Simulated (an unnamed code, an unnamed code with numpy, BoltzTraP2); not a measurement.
# LaAs (invented, zincblende type): deformation potentials from strained cells, part 2 of 2

Aim: how do the band edges of LaAs (invented, zincblende type) move and split under small strains? The cell was relaxed beforehand at this level; its volume lies 28.0 % under that of the starting entry.

unnamed code; DFT PBE, scalar-relativistic, plane waves, PAW.

So far. Step 6 (Strained cell: along z, +0.5 %): At this level the gap is 1.46 eV on the k-mesh of the self-consistent run, which can miss the band edges. Step 7 (Strained cell: along z, -0.5 %): The run ends at a pressure of 0.20 GPa.

## (8) Strained cell: shear along [111], +0.5 %

A shear along [111] gives the trigonal potential and C44. The ions follow it, since the sublattices can shift against each other.

The cell differs from the one that the last finished run ended in (a 4.803 → 4.839 Å, b 4.803 → 4.839 Å, c 4.815 → 4.839 Å, α 59.9 → 59.3°, β 59.9 → 59.3°, γ 60.2 → 59.3°).

The input, input.yaml:

```yaml
crystal:
  lattice:
    - [0.0340443232, 3.4214544802, 3.4214544802]
    - [3.4214544802, 0.0340443232, 3.4214544802]
    - [3.4214544802, 3.4214544802, 0.0340443232]
  atoms:
    - { symbol: La, position: [0.0, 0.0, 0.0] }
    - { symbol: As, position: [0.75, 0.75, 0.75] }
kpoints:
  mp_grid: { grid: [6, 6, 6] }
hamiltonian:
  xc: pbe
scf:
  occupations: { method: gaussian, width: 0.01 }
  n_extra_bands: 6
output:
  forces: true
  stress: true
  eigenvalues: true
  eigenstates:
    kpoints:
      - [-0.25, 0.5, 0.25]
      - [0.5, -0.25, 0.25]
      - [-0.25, 0.25, 0.5]
      - [-0.022762614, -0.405156006, 0.382393392]
      - [-0.405156006, -0.022762614, 0.382393392]
      - [-0.022762614, 0.382393392, -0.405156006]
      - [-0.405156006, 0.382393392, -0.022762614]
      - [0.382393392, -0.022762614, -0.405156006]
      - [0.382393392, -0.405156006, -0.022762614]
      - [0.0, 0.401050904, 0.401050904]
      - [0.401050904, 0.0, 0.401050904]
      - [0.401050904, 0.401050904, 0.0]
      - [-0.25, 0.5, 0.25]
      - [0.5, -0.25, 0.25]
      - [-0.25, 0.25, 0.5]
  write_potential: true
  volumetric_format: npy
relax:
  adjacent_minimum: "off"
  f_tol: 0.002
  max_steps: 30
```

Launch:

```sh
dft run input.yaml --threads 2 --pin off --max-ram 5120MiB --backend cpu --events-out ev --progress --plain --runs-dir out
```

Numbers of over 12 decimals in the logs are rounded to 6 here.

The program printed:

```text
[...]
k-point 31: bands = [... 9 lower, -2.3840, 4.9249, 5.3810, 5.3810, 8.3806, 8.5476, 8.5710, 8.5710, ... 2 higher]
--- Relaxed structure (4 steps of the walk, 4 accepted, 0 SCFs on fresh bases) ---
  F+E_penalty+E_count = -11108.39301611 eV   max|allowed force component| = 1.927e-4 eV/Å
  atoms:
    - { symbol: La, position: [-0.00103911, -0.00103911, -0.00103911] }
    - { symbol: As, position: [0.751039, 0.751039, 0.751039] }
[key lines of the parts left out:]
SCF converged after 4 iterations
Free energy (F): -11108.393016 eV
Fermi energy:    6.865035 eV
P = ⅓ Tr σ = -0.0182 GPa (-0.182 kbar)
```

Run time: 13 s. Hardware: 2 threads of Intel Xeon Platinum 8488C (Sapphire Rapids), shared host; peak memory 0.44 GiB; 22 s of CPU time.

From the run's Fermi level; bands 1 to 13 are filled. Levels at the listed points:

| k1 | k2 | k3 | band 11 (eV) | band 12 (eV) | band 13 (eV) | band 14 (eV) | band 15 (eV) | band 16 (eV) |
| --- | --- | --- | --- | --- | --- | --- | --- | --- |
| -0.25 | 0.5 | 0.25 | -1.848 | -1.704 | -0.73 | 0.7161 | 1.66 | 1.735 |
| 0.5 | -0.25 | 0.25 | -1.848 | -1.704 | -0.73 | 0.7161 | 1.66 | 1.735 |
| -0.25 | 0.25 | 0.5 | -1.848 | -1.704 | -0.73 | 0.7161 | 1.66 | 1.735 |
| -0.0228 | -0.4052 | 0.3824 | -2.285 | -1.053 | -0.9159 | 0.7352 | 1.697 | 1.72 |
| -0.4052 | -0.0228 | 0.3824 | -2.285 | -1.053 | -0.9159 | 0.7352 | 1.697 | 1.72 |
| -0.0228 | 0.3824 | -0.4052 | -2.285 | -1.053 | -0.9159 | 0.7352 | 1.697 | 1.72 |
| -0.4052 | 0.3824 | -0.0228 | -2.285 | -1.053 | -0.9159 | 0.7352 | 1.697 | 1.72 |
| 0.3824 | -0.0228 | -0.4052 | -2.285 | -1.053 | -0.9159 | 0.7352 | 1.697 | 1.72 |
| 0.3824 | -0.4052 | -0.0228 | -2.285 | -1.053 | -0.9159 | 0.7352 | 1.697 | 1.72 |
| 0 | 0.4011 | 0.4011 | -2.568 | -0.9136 | -0.8909 | 0.7613 | 1.688 | 1.761 |
| 0.4011 | 0 | 0.4011 | -2.568 | -0.9136 | -0.8909 | 0.7613 | 1.688 | 1.761 |
| 0.4011 | 0.4011 | 0 | -2.568 | -0.9136 | -0.8909 | 0.7613 | 1.688 | 1.761 |
| -0.25 | 0.5 | 0.25 | -1.848 | -1.704 | -0.73 | 0.7161 | 1.66 | 1.735 |
| 0.5 | -0.25 | 0.25 | -1.848 | -1.704 | -0.73 | 0.7161 | 1.66 | 1.735 |
| -0.25 | 0.25 | 0.5 | -1.848 | -1.704 | -0.73 | 0.7161 | 1.66 | 1.735 |

The relaxation ends 0.7 meV an atom lower, with a largest force component of 1.9e-4 eV/Å.

## (9) Strained cell: shear along [111], -0.5 %

The same strain reversed: the difference of the two runs gives the linear term.

The cell differs from the one that the last finished run ended in (a 4.839 → 4.791 Å, b 4.839 → 4.791 Å, c 4.839 → 4.791 Å, α 59.3 → 60.7°, β 59.3 → 60.7°, γ 59.3 → 60.7°).

Edit input.yaml of step 8 so:

```diff
@@ -2,5 +2,5 @@
   lattice:
-    - [0.0340443232, 3.4214544802, 3.4214544802]
-    - [3.4214544802, 0.0340443232, 3.4214544802]
-    - [3.4214544802, 3.4214544802, 0.0340443232]
+    - [-0.0340443232, 3.387410157, 3.387410157]
+    - [3.387410157, -0.0340443232, 3.387410157]
+    - [3.387410157, 3.387410157, -0.0340443232]
   atoms:
```

The program printed:

```text
[...]
Crystal: 2 atoms, lattice volume = 78.910 Å³
Basis set: ecut = 420 eV, 1471 PW (Γ), exchange–correlation on 72×72×72 points (8 copies of the dense FFT grid, shifted against one another)
Bands: 19, of which v1, the nominal top of the filled ones, is band 13 counted from 1 (12 counted from 0)
Symmetry: 6 space group operations
[...]
k-point 31: bands = [... 9 lower, -2.4011, 5.0114, 5.3304, 5.3304, 8.3992, 8.5619, 8.5645, 8.5645, ... 2 higher]
--- Relaxed structure (4 steps of the walk, 4 accepted, 0 SCFs on fresh bases) ---
  F+E_penalty+E_count = -11108.39305612 eV   max|allowed force component| = 1.924e-4 eV/Å
  atoms:
    - { symbol: La, position: [0.00109748, 0.00109748, 0.00109748] }
    - { symbol: As, position: [0.748903, 0.748903, 0.748903] }
[key lines of the parts left out:]
SCF converged after 4 iterations
Free energy (F): -11108.393056 eV
Fermi energy:    6.865059 eV
P = ⅓ Tr σ = -0.0185 GPa (-0.185 kbar)
```

Elapsed: 11 s, on 2 threads; peak memory 0.44 GiB.

From the run's Fermi level; bands 1 to 13 are filled. Levels at the listed points:

| k1 | k2 | k3 | band 11 (eV) | band 12 (eV) | band 13 (eV) | band 14 (eV) | band 15 (eV) | band 16 (eV) |
| --- | --- | --- | --- | --- | --- | --- | --- | --- |
| -0.25 | 0.5 | 0.25 | -1.848 | -1.704 | -0.73 | 0.7161 | 1.66 | 1.735 |
| 0.5 | -0.25 | 0.25 | -1.848 | -1.704 | -0.73 | 0.7161 | 1.66 | 1.735 |
| -0.25 | 0.25 | 0.5 | -1.848 | -1.704 | -0.73 | 0.7161 | 1.66 | 1.735 |
| -0.0228 | -0.4052 | 0.3824 | -2.289 | -1.062 | -0.9032 | 0.7315 | 1.693 | 1.725 |
| -0.4052 | -0.0228 | 0.3824 | -2.289 | -1.062 | -0.9032 | 0.7315 | 1.693 | 1.725 |
| -0.0228 | 0.3824 | -0.4052 | -2.289 | -1.062 | -0.9032 | 0.7315 | 1.693 | 1.725 |
| -0.4052 | 0.3824 | -0.0228 | -2.289 | -1.062 | -0.9032 | 0.7315 | 1.693 | 1.725 |
| 0.3824 | -0.0228 | -0.4052 | -2.289 | -1.062 | -0.9032 | 0.7315 | 1.693 | 1.725 |
| 0.3824 | -0.4052 | -0.0228 | -2.289 | -1.062 | -0.9032 | 0.7315 | 1.693 | 1.725 |
| 0 | 0.4011 | 0.4011 | -2.568 | -0.9125 | -0.8921 | 0.7614 | 1.688 | 1.761 |
| 0.4011 | 0 | 0.4011 | -2.568 | -0.9125 | -0.8921 | 0.7614 | 1.688 | 1.761 |
| 0.4011 | 0.4011 | 0 | -2.568 | -0.9125 | -0.8921 | 0.7614 | 1.688 | 1.761 |
| -0.25 | 0.5 | 0.25 | -1.848 | -1.704 | -0.73 | 0.7161 | 1.66 | 1.735 |
| 0.5 | -0.25 | 0.25 | -1.848 | -1.704 | -0.73 | 0.7161 | 1.66 | 1.735 |
| -0.25 | 0.25 | 0.5 | -1.848 | -1.704 | -0.73 | 0.7161 | 1.66 | 1.735 |

The relaxation ends 0.8 meV an atom lower, with a largest force component of 1.9e-4 eV/Å.

## (10) Deformation potentials

Levels of different cells share no zero. Differences between bands need none; single edges are taken against the potential at the nuclei and a deep semicore band.

This step: DFT PBE, scalar-relativistic, plane waves, PAW (unnamed code with numpy post-processing).

This step gave:

```
bulk modulus                            : 41.7 GPa
conduction volume potential             : 0.209 eV, from the deepest semicore band
valence volume potential                : -0.519 eV, from the deepest semicore band
C11                                     : 43.8 GPa
C12                                     : 40.6 GPa
C44                                     : 7.5 GPa
Ξu of the Δ valleys                     : -2.765 eV, Herring-Vogt Xi_u of that conduction valley
volume deformation potential of the gap : 0.728 eV, dE_gap/dlnV
pressure coefficient of the gap         : -17.5 meV/GPa
```

Central differences at +-0.005; hydro per unit volume strain; trig: xy = yz = xz; mean over a degenerate set; potential at the nuclei: smooth potential under a Gaussian of 0.2 Å, mean over atoms; neither reference gives absolute potentials. Deformation, by row:

| strain | band | point | kx (Å⁻¹) | ky (Å⁻¹) | kz (Å⁻¹) | dE/d(strain), from the electrostatic potential at the nuclei (eV) | the same from the deepest semicore band (eV) | lowest branch less the mean (eV) | highest branch less the mean (eV) |
| --- | --- | --- | --- | --- | --- | --- | --- | --- | --- |
| hydro | conduction | W | 0.923 | -0.461 | 0 | 1.905 | 0.209 | - | - |
| hydro | conduction | (0.02,-0.59,-0.38) | 0.923 | -0.217 | 0.175 | 1.942 | 0.246 | - | - |
| hydro | conduction | Γ-X 0.80 | 0.74 | 0 | 0 | 1.886 | 0.191 | - | - |
| hydro | valence | W | 0.923 | -0.461 | 0 | 1.176 | -0.519 | - | - |
| zz | conduction | W | 0.923 | -0.461 | 0 | 1.282 | -0.419 | - | - |
| zz | conduction | W | 0 | -0.923 | 0.461 | 3.161 | 1.46 | - | - |
| zz | conduction | (0.02,-0.59,-0.38) | 0.923 | -0.217 | 0.175 | 2.366 | 0.665 | - | - |
| zz | conduction | (0.02,-0.59,-0.38) | -0.923 | 0.175 | -0.217 | 2.52 | 0.819 | - | - |
| zz | conduction | (0.02,-0.59,-0.38) | -0.217 | 0.175 | -0.923 | 0.951 | -0.751 | - | - |
| zz | conduction | Γ-X 0.80 | 0.74 | 0 | 0 | 2.812 | 1.111 | - | - |
| zz | conduction | Γ-X 0.80 | 0 | 0 | 0.74 | 0.047 | -1.654 | - | - |
| zz | valence | W | 0.923 | -0.461 | 0 | 2.06 | 0.358 | - | - |
| zz | valence | W | 0 | -0.923 | 0.461 | -0.578 | -2.279 | - | - |
| trig | conduction | W | 0.923 | -0.461 | 0 | -0.001 | 0 | - | - |
| trig | conduction | (0.02,-0.59,-0.38) | 0.923 | -0.217 | 0.175 | 0.373 | 0.374 | - | - |
| trig | conduction | Γ-X 0.80 | 0.74 | 0 | 0 | -0.009 | -0.008 | - | - |
| trig | valence | W | 0.923 | -0.461 | 0 | -0.005 | -0.004 | - | - |

One per cent more volume, by uniform scaling, moves the gap of 1.45 eV by +7 meV.

## (11) Outcome

| Item | Value |
| --- | --- |
| bulk modulus | 41.7 GPa |
| conduction volume potential | 0.209 eV, from the deepest semicore band |
| valence volume potential | -0.519 eV, from the deepest semicore band |
| C11 | 43.8 GPa |
| C12 | 40.6 GPa |
| C44 | 7.5 GPa |
| Ξu of the Δ valleys | -2.765 eV, Herring-Vogt Xi_u of that conduction valley |
| volume deformation potential of the gap | 0.728 eV, dE_gap/dlnV |
| pressure coefficient of the gap | -17.5 meV/GPa |

**Reading.** The gap changes by 0.73 eV per unit of uniform volume strain, and by -18 meV per GPa of hydrostatic pressure. Uniform shrinking of the cell narrows the gap. Strain of the matching symmetry splits the higher Γ–X valleys, which are nearly empty at low doping. Differences between bands need no reference. Shifts of a single edge depend on the reference, and neither one used here is absolute. Spin–orbit coupling is left out, which can shift and split bands of the heavier elements. The structure was built on a prototype and is not known to exist; its stability against other structures was not tested.

[Launcher and loader lines and one remark on files are left out of these logs.]

[Logs are printed without paths, hosts, clocks, repeated set-up lines and the standing remarks that a program may print on its own settings, such as how far it seeks lower states.]

[Hosts, paths, dates, database ids (printed as entryN), source tags and the programs' standing remarks are cut or masked in the printed files.]
